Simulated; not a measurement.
# A low-energy model for SrVO3 (cubic perovskite) (Pm-3m): bands, U and J

Aim: U, U′ and J for the V t2g shell of SrVO3 (cubic perovskite) (Pm-3m).

Calculated with an electronic-structure code; non-magnetic LDA, then constrained RPA, plane waves, PAW.

### Step 1. Starting point

The structure is cubic, space group Pm-3m (No. 221). Conventional cell: a = 3.773 Å, b = 3.773 Å, c = 3.773 Å, α = 90.00°, β = 90.00°, γ = 90.00°. Sr has 12 O at 2.67 Å nearest. Nearest to V lie 6 O at 1.89 Å. Nearest to O lie 2 V at 1.89 Å and 4 Sr at 2.67 Å. Farther neighbours and most contacts between anions are not listed.

Coordinates:

```cif
data_structure
_symmetry_space_group_name_H-M 'Pm-3m'
_symmetry_Int_Tables_number 221
_cell_length_a 3.7729
_cell_length_b 3.7729
_cell_length_c 3.7729
_cell_angle_alpha 90.000
_cell_angle_beta 90.000
_cell_angle_gamma 90.000
_cell_volume 53.71
loop_
_atom_site_label
_atom_site_type_symbol
_atom_site_symmetry_multiplicity
_atom_site_Wyckoff_symbol
_atom_site_fract_x
_atom_site_fract_y
_atom_site_fract_z
_atom_site_occupancy
Sr1 Sr 1 a 0.00000 0.00000 0.00000 1
V1 V 1 b 0.50000 0.50000 0.50000 1
O1 O 3 c 0.00000 0.50000 0.50000 1
```

The structure was relaxed with LDA. The structure type comes from a generator and need not be one that this composition takes. The structure was generated from a model, not taken from a measurement. The runs that relaxed it are not among those shown. The program's search for lower electronic states was switched off, so nothing shows that the state found is the lowest. The default PAW set here is soft_2. Its files were made with PBE.

### Step 2. LDA bands and orbital weights

This step: DFT, LDA, plane waves, PAW.

File input.yaml:

```yaml
crystal:
  lattice:
    - [0.0, -3.77292336, 0.0]
    - [0.0, 0.0, 3.77292336]
    - [-3.77292336, 0.0, 0.0]
  atoms:
    - { symbol: Sr, position: [0.0, 0.0, 0.0] }
    - { symbol: V, position: [0.5, 0.5, 0.5] }
    - { symbol: O, position: [0.5, 0.5, 0.0] }
    - { symbol: O, position: [0.5, 0.0, 0.5] }
    - { symbol: O, position: [0.0, 0.5, 0.5] }
kpoints:
  mp_grid: { grid: [6, 6, 6] }
  band_path:
    path:
      - [[0.0, 0.0, 0.0], [0.0, 0.5, 0.0], [0.5, 0.5, 0.0], [0.0, 0.0, 0.0], [0.5, 0.5, 0.5], [0.0, 0.5, 0.0]]
      - [[0.5, 0.5, 0.5], [0.5, 0.5, 0.0]]
    npoints: 10
hamiltonian:
  xc: lda
scf:
  occupations: { method: gaussian, width: 0.08 }
  n_extra_bands: 19
  max_iter: 150
  lower_state_search: "off"
output:
  eigenvalues: true
  forces: true
  stress: true
  fatbands: true
  write_density: true
  write_potential: true
  elf: true
  volumetric_format: npy
```

Started as:

```sh
> dft run input.yaml --threads 4 --pin off --max-ram 14745MiB --backend cpu --events-out ev --progress --plain --runs-dir out
```

Numbers of over 12 decimals in the logs are rounded to 6 here.

The log of the run:

```text
scf.n_extra_bands = 19 over 21 filled bands (N_el = 41.0): the run solves 40 bands
Engine: dft, aarch64-unknown-linux-gnu
Pseudopotentials: kind: paw
Pseudopotential: Sr, paw, valence charge 10, recommended cutoff 420 eV (normal), Sr.paw
Pseudopotential: V, paw, valence charge 13, recommended cutoff 420 eV (normal), V.paw
Pseudopotential: O, paw, valence charge 6, recommended cutoff 420 eV (normal), O.paw
Functional definition: SPW92
  exchange = slater_x
  correlation = pw_c
Crystal: 5 atoms, lattice volume = 53.707 Å³
Basis set: ecut = 420 eV, 1021 PW (Γ)
Bands: 40, of which v1, the nominal top of the filled ones, is band 21 counted from 1 (20 counted from 0)
Symmetry: 48 space group operations
Space group: Pm-3m (ITA 221), of the structure as read, at distance tolerance 3.8e-5 Å
k-points: 20 of 216
Non-local potential: Sr, projectors of the file, l = 0: 3, l = 1: 2, l = 2: 2
Non-local potential: V, projectors of the file, l = 0: 3, l = 1: 2, l = 2: 3, l = 3: 1
Non-local potential: O, projectors of the file, l = 0: 2, l = 1: 2, l = 2: 1
PAW form: soft (Blöchl's): semilocal exchange-correlation on the pseudo side does not see the compensation charge
PAW frozen core: Sr, regenerated for the run's functional, and the local potential with it (the file was generated under x = pbe(κ = 0.804, μ = 0.219515), c = pbe(β = 0.066725))
PAW frozen core: V, regenerated for the run's functional, and the local potential with it (the file was generated under x = pbe(κ = 0.804, μ = 0.219515), c = pbe(β = 0.066725))
PAW frozen core: O, regenerated for the run's functional, and the local potential with it (the file was generated under x = pbe(κ = 0.804, μ = 0.219515), c = pbe(β = 0.066725))
PAW one-centre angular grid: Sr, 110 points (default); XC on 64 Gauss nodes
PAW one-centre angular grid: V, 590 points (default); XC on 64 Gauss nodes
PAW one-centre angular grid: O, 110 points (default); XC on 64 Gauss nodes
Initial density: superposition of atomic densities (neutral atoms: chi_scale 0, normalization atom), corrected by the library's trained network
Initial wavefunctions: pseudopotential atomic-orbital guess
Functional: x = slater, c = lda
SCF iter   1: F=—  HF=-7977.719165 eV  |F-HF|=—  |Δ(HF+E_count)|=         —  Δρ=1.95e-2  dr2=1.83e-1  ethr=1.77e-3  ⟨swp⟩=7.5  Hψ=3951  notcnv=0  defer=148
preconditioner: auto → Resta (q_TF=auto, 2.608 Å⁻¹)  ε∞=3.1  [insulator: Δε(μ)=0.085 eV  Ē_g=19.552 eV  σ=0.080 eV  W_gap=0.52  n_scr=18 (ndim 8)  ℏωp=28.2 eV  f_vac=0.000  D(μ)=2.01/eV (n_scr^D=18)  ε∞_Penn≈3.1]
SCF iter   2: F=—  HF=-7977.687452 eV  |F-HF|=—  |Δ(HF+E_count)|=   3.17e-2  Δρ=9.79e-3  dr2=5.17e-2  ethr=4.46e-4  ⟨swp⟩=2.0  Hψ=1059  notcnv=0  defer=205
SCF iter   3: F=—  HF=-7977.676729 eV  |F-HF|=—  |Δ(HF+E_count)|=   1.07e-2  Δρ=1.22e-3  dr2=4.86e-4  ethr=1.26e-4  ⟨swp⟩=2.0  Hψ=796  notcnv=0  defer=205
SCF iter   4: F=—  HF=-7977.676607 eV  |F-HF|=—  |Δ(HF+E_count)|=   1.22e-4  Δρ=3.54e-4  dr2=6.13e-5  ethr=1.19e-6  ⟨swp⟩=2.0  Hψ=837  notcnv=0  defer=205
SCF iter   5: F=—  HF=-7977.676588 eV  |F-HF|=—  |Δ(HF+E_count)|=   1.94e-5  Δρ=3.20e-5  dr2=2.73e-7  ethr=1.49e-7  ⟨swp⟩=2.0  Hψ=737  notcnv=0  defer=205
SCF iter   6: F=-7977.676588 eV  HF=-7977.676588 eV  |F-HF|=2.06e-8  |Δ(HF+E_count)|=   1.76e-7  Δρ=7.45e-6  dr2=2.92e-8  ethr=2.44e-10  ⟨swp⟩=17.9  Hψ=6635  notcnv=0
SCF 1 converged in 6 iterations: F = -7977.676588 eV  dr2 = 2.92e-8
  greatest PAW one-centre occupation: 1.000 electrons in one spin orbital (limit 2), on the V atom at site 1 (counted from 0), in its partial waves of l = 0
NSCF: frozen V_eff on 62 k-points
SCF converged after 6 iterations
Free energy (F): -7977.676588 eV
Harris-Foulkes:  -7977.676588 eV  (|F-HF|=2.06e-8)
Internal energy: -7977.669825 eV  (E = F + TS)
E sigma→0 (E₀):  -7977.673207 eV
Entropy (-TS):   -0.006763 eV (-1.353 meV/atom)
Fermi energy:    13.004743 eV
--- Per-component energies (eV) ---
  E_band       = -198.013402
  E_kinetic    = 1112.032577
  E_local      = -2570.747150  (includes V_loc(G=0)·N_el)
  E_nonlocal   = 310.058038
  E_hartree    = 955.057341
  E_xc         = -522.740215
  E_vxc        = -612.061025  (∫ρ·V_xc dr)
  E_paw        = -4097.196403  (= ΣΔE_a)
  E_vpaw       = -347.426686  (= ΣTr[D̂ρ^β])
  E_aug_tail   = 0.007763  (compensation charges beyond the density's cutoff)
  E_ewald      = -3165.072826
  E_core_change = 0.931050  (= ΣΔE_core)
  E_smearing   = -0.006763  (= −TS)
  E_closure    = 0.000000  (closes the sum)
  Σ components = -7977.676588   (vs F -7977.676588, Δ=0.00e0)
--- Forces (eV/Å), atoms counted from 1 ---
  atom   1  Sr    -0.00000000     0.00000000     0.00000000
  atom   2  V     -0.00000000     0.00000000     0.00000000
  atom   3  O     -0.00000000    -0.00000000     0.00000000
  atom   4  O     -0.00000000     0.00000000     0.00000000
  atom   5  O     -0.00000000     0.00000000     0.00000000
  max |Σ_I F_I| component: 9.24e-29 eV/Å
--- Stress (GPa, compression-positive) ---
        0.020508       0.000000      -0.000000
        0.000000       0.020508       0.000000
        0.000000       0.000000       0.020508
  P = ⅓ Tr σ = 0.0205 GPa (0.205 kbar)
--- Band table (eV; the first three rows and the last of 20) ---
  k-point 0: bands = [... 17 lower, 10.5619, 10.5619, 10.5619, 11.9927, 11.9927, 11.9927, 14.5521, 14.5521, ... 15 higher]
  k-point 1: bands = [... 17 lower, 9.7280, 10.3534, 10.3534, 12.0280, 12.6988, 12.6988, 14.5667, 15.4033, ... 15 higher]
  k-point 2: bands = [... 17 lower, 8.8147, 10.1469, 10.1469, 12.1006, 13.7106, 13.7106, 14.5830, 16.5761, ... 15 higher]
  k-point 19: bands = [... 17 lower, 10.9113, 10.9113, 10.9113, 14.7755, 14.7755, 14.7755, 18.3486, 18.3486, ... 15 higher]
```

Elapsed: 2.4 s, on 4 threads of Arm Neoverse V1, shared host; peak memory 0.36 GiB; 8.7 s of CPU time.

This step gave:

```yaml
pressure: 0.02051 GPa
```

The electronic bands at the labelled points (eV, zero at the Fermi level):

| point | band 17 | band 18 | band 19 | band 20 | band 21 | band 22 | band 23 | band 24 |
| --- | --- | --- | --- | --- | --- | --- | --- | --- |
| Γ | -3.43 | -2.44 | -2.44 | -2.44 | -1.01 | -1.01 | -1.01 | 1.55 |
| halfway | -3.96 | -3.88 | -2.77 | -2.77 | -0.94 | 0.23 | 0.23 | 1.57 |
| X | -4.78 | -4.40 | -2.93 | -2.93 | -0.87 | 1.14 | 1.14 | 1.58 |
| halfway | -4.15 | -3.71 | -3.70 | -2.83 | 0.26 | 1.13 | 1.19 | 2.42 |
| M | -4.19 | -3.74 | -3.74 | -2.19 | 1.12 | 1.12 | 1.49 | 2.69 |
| halfway | -4.00 | -3.57 | -3.40 | -2.91 | 0.16 | 0.32 | 0.56 | 2.28 |
| Γ | -3.43 | -2.44 | -2.44 | -2.44 | -1.01 | -1.01 | -1.01 | 1.55 |
| halfway | -5.28 | -3.12 | -3.12 | -2.80 | 0.62 | 0.70 | 0.70 | 3.96 |
| R | -6.14 | -2.09 | -2.09 | -2.09 | 1.77 | 1.77 | 1.77 | 5.34 |
| halfway | -5.19 | -3.17 | -2.99 | -2.71 | 0.78 | 1.28 | 1.31 | 3.93 |
| X | -4.78 | -4.40 | -2.93 | -2.93 | -0.87 | 1.14 | 1.14 | 1.58 |
| jump to R | -6.14 | -2.09 | -2.09 | -2.09 | 1.77 | 1.77 | 1.77 | 5.34 |
| halfway | -5.77 | -2.84 | -2.84 | -2.14 | 1.40 | 1.40 | 1.62 | 4.42 |
| M | -4.19 | -3.74 | -3.74 | -2.19 | 1.12 | 1.12 | 1.49 | 2.69 |

Of the projections kept (V 3d, O 2p), the largest for each band there; the rest of the weight can lie on other orbitals:

| point | band 17 | band 18 | band 19 | band 20 | band 21 | band 22 | band 23 | band 24 |
| --- | --- | --- | --- | --- | --- | --- | --- | --- |
| Γ | O 2p 0.99 | O 2p 0.98 | O 2p 0.98 | O 2p 0.98 | V 3d 0.98 | V 3d 0.98 | V 3d 0.98 | V 3d 0.79 |
| X | O 2p 0.81 | O 2p 0.92 | O 2p 0.97 | O 2p 0.97 | V 3d 0.99 | V 3d 0.71 | V 3d 0.71 | V 3d 0.84 |
| M | O 2p 0.95 | O 2p 0.95 | O 2p 0.95 | O 2p 0.99 | V 3d 0.73 | V 3d 0.73 | V 3d 0.72 | V 3d 0.74 |
| Γ | O 2p 0.99 | O 2p 0.98 | O 2p 0.98 | O 2p 0.98 | V 3d 0.98 | V 3d 0.98 | V 3d 0.98 | V 3d 0.79 |
| R | O 2p 0.66 | O 2p 1.00 | O 2p 1.00 | O 2p 1.00 | V 3d 0.70 | V 3d 0.70 | V 3d 0.70 | - |
| X | O 2p 0.81 | O 2p 0.92 | O 2p 0.97 | O 2p 0.97 | V 3d 0.99 | V 3d 0.71 | V 3d 0.71 | V 3d 0.84 |

ELF in the ac plane at fractional y = 0.500, with atoms of V and O within 0.2 Å of it. It is the smooth field of the valence electrons, not physical close to the nuclei.

Values, 14 rows by 14 columns, each cell a mean:
```
0.02 0.03 0.10 0.42 0.72 0.80 0.67 0.57 0.73 0.80 0.68 0.29 0.07 0.03
0.08 0.07 0.07 0.25 0.56 0.76 0.79 0.78 0.80 0.73 0.50 0.16 0.06 0.07
0.35 0.26 0.14 0.13 0.28 0.46 0.55 0.56 0.53 0.42 0.23 0.11 0.16 0.29
0.72 0.65 0.44 0.17 0.10 0.14 0.21 0.23 0.19 0.13 0.10 0.23 0.50 0.68
0.81 0.80 0.68 0.28 0.14 0.34 0.54 0.57 0.49 0.27 0.13 0.42 0.73 0.80
0.64 0.75 0.78 0.37 0.23 0.59 0.75 0.75 0.73 0.49 0.19 0.53 0.80 0.73
0.37 0.63 0.79 0.40 0.29 0.66 0.74 0.70 0.75 0.57 0.23 0.56 0.78 0.57
0.54 0.71 0.79 0.39 0.26 0.63 0.76 0.74 0.75 0.54 0.21 0.55 0.79 0.67
0.79 0.80 0.73 0.31 0.16 0.42 0.63 0.66 0.59 0.34 0.14 0.46 0.76 0.80
0.76 0.70 0.50 0.19 0.10 0.16 0.26 0.29 0.23 0.14 0.10 0.28 0.56 0.72
0.49 0.39 0.21 0.12 0.19 0.31 0.39 0.40 0.37 0.28 0.17 0.13 0.25 0.42
0.12 0.09 0.08 0.21 0.50 0.73 0.79 0.79 0.78 0.68 0.44 0.14 0.07 0.10
0.03 0.03 0.09 0.39 0.70 0.80 0.71 0.63 0.75 0.80 0.65 0.26 0.07 0.03
0.02 0.03 0.12 0.49 0.76 0.79 0.54 0.37 0.64 0.81 0.72 0.35 0.08 0.02
```
Columns run along a (3.8 Å), rows up along c (3.8 Å). Atoms in or near the plane, at fractional coordinates: V at (0.50, 0.50), O at (0.50, 0.00), O at (0.00, 0.50).

Electrostatic potential energy in the ac plane at fractional y = 0.500, with atoms of V and O within 0.2 Å of it. With pseudopotentials it is smooth inside the atoms' cores, unlike the true potential.

Values in eV, 14 rows by 14 columns, each cell a mean:
```
 15  15  15  15  11 -12 -30 -36 -26  -5  13  15  15  15
 15  15  15  15  14   2 -15 -19 -10   7  14  15  15  15
 15  15  15  15  13  10   4   2   6  11  13  15  15  15
 12  13  14  13   9   1  -7  -9  -5   4  10  13  14  13
-10  -3   9  10   1 -13 -19 -20 -18  -9   4  11   7  -5
-31 -24  -5   6  -8 -20 -18 -17 -19 -18  -5   6 -10 -26
-39 -32 -14   3 -12 -20 -15 -12 -17 -20  -9   2 -19 -36
-35 -28  -9   5 -10 -20 -17 -15 -18 -19  -7   4 -15 -30
-17  -9   6   9  -2 -16 -20 -20 -20 -13   1  10   2 -12
  8  12  14  12   8  -2 -10 -12  -8   1   9  13  14  11
 15  15  15  14  12   9   5   3   6  10  13  15  15  15
 15  15  15  15  14   6  -9 -14  -5   9  14  15  15  15
 15  15  15  15  12  -9 -28 -32 -24  -3  13  15  15  15
 14  15  15  15   8 -17 -35 -39 -31 -10  12  15  15  15
```
Columns run along a (3.8 Å; values clipped at the 3rd and 97th percentile), rows up along c (3.8 Å). Atoms in or near the plane, at fractional coordinates: V at (0.50, 0.50), O at (0.50, 0.00), O at (0.00, 0.50).

### Step 3. Constrained RPA: V t2g, bands v1 to c2, 6×6×6 mesh, medium accuracy

Constrained RPA screens the interaction with every transition except those inside the target bands, which a later many-body model would treat itself.

This step: constrained RPA on LDA, plane waves, PAW.

input.yaml, the sections that differ from step 2:

```yaml
kpoints:
  mp_grid: { grid: [6, 6, 6] }
output:
  crpa:
    kmesh: [6, 6, 6]
    target_bands: [v1, c2]
    projections: [{ species: V, l: d, shell: 3, orbitals: [dxz, dyz, dxy] }]
  local_orbitals:
    kmesh: [6, 6, 6]
    orbitals: [{ species: V, l: d, shell: 3, orbitals: [dxz, dyz, dxy] }]
    window: { bands: [v1, c2] }
    seedname: lo
# crystal, hamiltonian, scf: as in step 2
```

The log of the run:

```text
[...]
Crystal: 5 atoms, lattice volume = 53.707 Å³
Basis set: ecut = 420 eV, 1021 PW (Γ)
Bands: 40, of which v1, the nominal top of the filled ones, is band 21 counted from 1 (20 counted from 0)
Symmetry: 48 space group operations
[...]
k-points: 20 of 216
[...]
SCF iter   1: F=—  HF=-7977.719160 eV  |F-HF|=—  |Δ(HF+E_count)|=         —  Δρ=1.95e-2  dr2=1.83e-1  ethr=1.77e-3  ⟨swp⟩=7.5  Hψ=3951  notcnv=0  defer=148
[...]
SCF iter   6: F=-7977.676588 eV  HF=-7977.676588 eV  |F-HF|=2.22e-8  |Δ(HF+E_count)|=   1.76e-7  Δρ=7.75e-6  dr2=3.09e-8  ethr=2.44e-10  ⟨swp⟩=11.6  Hψ=4402  notcnv=0
SCF 1 converged in 6 iterations: F = -7977.676588 eV  dr2 = 3.09e-8
[...]
NSCF: frozen V_eff on 23 k-points
[...]
cRPA screening: q 1/216
cRPA screening: q 2/216
cRPA screening: q 8/216 (q-point 3)
cRPA screening: q 14/216 (q-point 4)
cRPA screening: q 17/216 (q-point 8)
cRPA screening: q 29/216 (q-point 9)
cRPA screening: q 53/216 (q-point 10)
cRPA screening: q 65/216 (q-point 15)
cRPA screening: q 77/216 (q-point 16)
cRPA screening: q 89/216 (q-point 22)
cRPA screening: q 92/216 (q-point 44)
cRPA screening: q 100/216 (q-point 45)
cRPA screening: q 124/216 (q-point 46)
cRPA screening: q 136/216 (q-point 51)
cRPA screening: q 160/216 (q-point 52)
cRPA screening: q 184/216 (q-point 58)
cRPA screening: q 190/216 (q-point 87)
cRPA screening: q 198/216 (q-point 88)
cRPA screening: q 210/216 (q-point 94)
cRPA screening: q 216/216 (q-point 130)
SCF converged after 6 iterations
Free energy (F): -7977.676588 eV
[...]
Internal energy: -7977.669825 eV  (E = F + TS)
E sigma→0 (E₀):  -7977.673207 eV
Entropy (-TS):   -0.006763 eV (-1.353 meV/atom)
Fermi energy:    13.004743 eV
[...]
--- Band table (eV; the first three rows and the last of 20) ---
  k-point 0: bands = [... 17 lower, 10.5619, 10.5619, 10.5619, 11.9927, 11.9927, 11.9927, 14.5521, 14.5521, ... 15 higher]
  k-point 1: bands = [... 17 lower, 9.7280, 10.3534, 10.3534, 12.0280, 12.6988, 12.6988, 14.5667, 15.4033, ... 15 higher]
  k-point 2: bands = [... 17 lower, 8.8147, 10.1469, 10.1469, 12.1006, 13.7106, 13.7106, 14.5830, 16.5761, ... 15 higher]
  k-point 19: bands = [... 17 lower, 10.9113, 10.9113, 10.9113, 14.7755, 14.7755, 14.7755, 18.3486, 18.3486, ... 15 higher]
--- cRPA (band scheme, projected local orbitals): target bands 21..23 (1-based), 3 Wannier function(s), 6×6×6 mesh, 46 bands' worth read of 51 solved, ecut_chi 136.0 eV, v(q+G=0) probe_charge, pair densities all_electron ---
  bands read: the sum over 46 bands ends inside a degenerate multiplet in 18 slots, whose members it reads at an even weight; the widest, k=0: bands 45 to 47 (counted from 1) at 2/3 each
  χ-basis size per q: N_G = 179..208
  window electrons = 1.0000, filled by tetrahedron_uncorrected; constrained ε̄⁻¹(q = 0, 0) head = 0.172017; min gauge Gram eig = 0.7041
  Kanamori averages over each shell's own Wannier functions (sites counted from 0, functions from 1):
    Site 1, 3D, 3 of 5 d orbitals (Wannier functions 1, 2, 3; wannier90's mr 2, 3, 5):
      screened: U = 3.2844 eV, U' = 2.4340 eV, J = 0.4070 eV
      screened, to within: U = 4.8e-3 eV, U' = 4.8e-3 eV, J = 6.5e-4 eV
      bare: V = 16.0616 eV, V' = 14.8818 eV, J = 0.5513 eV
  Hermiticity witness max|P − P†| over intra, direct and exchange elements: 5.33e-15 eV (screened), 2.86e-20 eV (bare)
  Reality witness max|Im| over intra, direct and exchange elements: 1.90e-19 eV (screened), 1.09e-18 eV (bare)
```

Wall time 2.3 min (4 threads); peak memory 0.68 GiB; 8.8 min of CPU time.

This step gave:

```yaml
u: 3.284 eV
u_prime_inter_orbital: 2.434 eV
j: 0.4070 eV
bare_v: 16.06 eV
bare_j: 0.5513 eV
stated_bound_on_u: 0.004784 eV
u_over_bare_v: 0.2045
electrons_in_the_window: 1.0000
head_of_the_constrained_inverse_dielectric_matrix: 0.1720
least_eigenvalue_of_the_projection_s_overlap: 0.7041
target_functions: 3
bands_in_the_sums: 46
r_m_s_miss_of_the_model_bands: 0.003784 eV
width_of_the_target_bands: 2.783 eV
weight_of_the_projected_orbitals_in_the_window: 0.7778
```

On the V t2g shell, screening brings the on-site interaction from 16.1 eV down to U = 3.28 eV.

Kanamori averages over each shell's functions. Crpa shells, by row:

| site | element | shell | orbitals | U (eV) | U' (eV) | J (eV) | bare V (eV) | bare V' (eV) | bare J (eV) | bound on U (eV) |
| --- | --- | --- | --- | --- | --- | --- | --- | --- | --- | --- |
| 2 | V | 3D | 3 | 3.284 | 2.434 | 0.407 | 16.06 | 14.88 | 0.5513 | 0.004784 |

Density-density elements U_iijj, eV. U matrix, by row:

| orbital | V2 dxz | V2 dyz | V2 dxy |
| --- | --- | --- | --- |
| V2 dxz | 3.284 | 2.434 | 2.434 |
| V2 dyz | 2.434 | 3.284 | 2.434 |
| V2 dxy | 2.434 | 2.434 | 3.284 |

Exchange elements U_ijji, eV. J matrix, by row:

```
orbital  V2 dxz  V2 dyz  V2 dxy
 V2 dxz       -   0.407   0.407
 V2 dyz   0.407       -   0.407
 V2 dxy   0.407   0.407       -
```

Projected local orbitals of the target window. Electronic bands along the path, in eV, zero at the Fermi level; # counts the bands kept:

| point | #1 | #2 | #3 |
| --- | --- | --- | --- |
| Γ | -1.01 | -1.01 | -1.01 |
| halfway | -0.94 | 0.25 | 0.25 |
| X | -0.87 | 1.14 | 1.14 |
| halfway | 0.27 | 1.13 | 1.19 |
| M | 1.12 | 1.12 | 1.49 |
| halfway | 0.17 | 0.33 | 0.55 |
| Γ | -1.01 | -1.01 | -1.01 |
| halfway | 0.61 | 0.69 | 0.69 |
| R | 1.77 | 1.77 | 1.77 |
| halfway | 0.77 | 1.28 | 1.31 |
| X | -0.87 | 1.14 | 1.14 |
| jump to R | 1.77 | 1.77 | 1.77 |
| halfway | 1.40 | 1.40 | 1.62 |
| M | 1.12 | 1.12 | 1.49 |

The same for Kohn-Sham, solved directly:

| point | #1 | #2 | #3 |
| --- | --- | --- | --- |
| Γ | -1.01 | -1.01 | -1.01 |
| X | -0.87 | 1.14 | 1.14 |
| M | 1.12 | 1.12 | 1.49 |
| Γ | -1.01 | -1.01 | -1.01 |
| R | 1.77 | 1.77 | 1.77 |
| X | -0.87 | 1.14 | 1.14 |
| R | 1.77 | 1.77 | 1.77 |
| M | 1.12 | 1.12 | 1.49 |

The first set of electronic bands as a text plot (rows in eV):

```
    1.7 |                                    *****        ***
    1.6 |                                   *    **        * **
    1.5 |              **                         *         *  **
    1.4 |            **  *                 *      **         *
    1.2 |           *                               **        *
    1.1 |      ********** *                        *  ****     **
    1.0 |             * **               **
    0.9 |                * **
    0.8 |     *      *    *                         *
    0.7 |                               *
    0.6 |    *      *      ***
    0.4 |                  **                        *
    0.3 |                    *         *
    0.2 |   *                **        *
    0.1 |
    0.0 |          *          *      **               *
   -0.1 |                     **     **
   -0.3 |
   -0.4 |  *      *            *                       *
   -0.5 |                      **   *
   -0.6 |                           *
   -0.7 | *                     *                       *
   -0.8 |      ***               * *                     *
   -1.0 |******                  **
         Γ      X      M          Γ            R        X|R     M
```

Onsite levels, by row:

| orbital | level less Fermi level (eV) |
| --- | --- |
| V2 dxz | 0.7371 |
| V2 dyz | 0.7371 |
| V2 dxy | 0.7371 |

Largest distinct elements between sites. Hoppings, by row:

```
  from      to    cell  distance (Å)   t (eV)
V2 dxz  V2 dxz   0 0 1         3.773  -0.2894
V2 dxz  V2 dxz   0 1 1         5.336  -0.0954
V2 dxz  V2 dxz   1 0 0         3.773  -0.0343
V2 dxy  V2 dxy  -2 0 1         8.437   -0.013
V2 dyz  V2 dxy  0 -1 1         5.336   0.0093
V2 dyz  V2 dyz  2 -2 0         10.67  -0.0092
V2 dyz  V2 dyz   2 0 0         7.546    0.009
V2 dyz  V2 dyz  -1 0 1         5.336   0.0074
V2 dxz  V2 dxz  1 -1 1         6.535  -0.0071
V2 dxy  V2 dyz  1 -1 1         6.535   0.0046
V2 dyz  V2 dyz  0 -2 1         8.437    0.004
V2 dxy  V2 dxy  3 0 -2          13.6  -0.0022
```

(Part 1 of 2 ends here.)

[Paths, hosts, dates, memory and timing lines, banners, echoed tables and standing remarks are left out of the program output.]

[Logs are printed without paths, hosts, clocks, repeated set-up lines and the standing remarks that a program may print on its own settings, such as how far it seeks lower states.]

[Runs of the session that timed out or met a known fault of the program may be left out.]

[Hosts, paths, dates, database ids (printed as entryN), source tags and the programs' standing remarks are cut or masked in the printed files.]
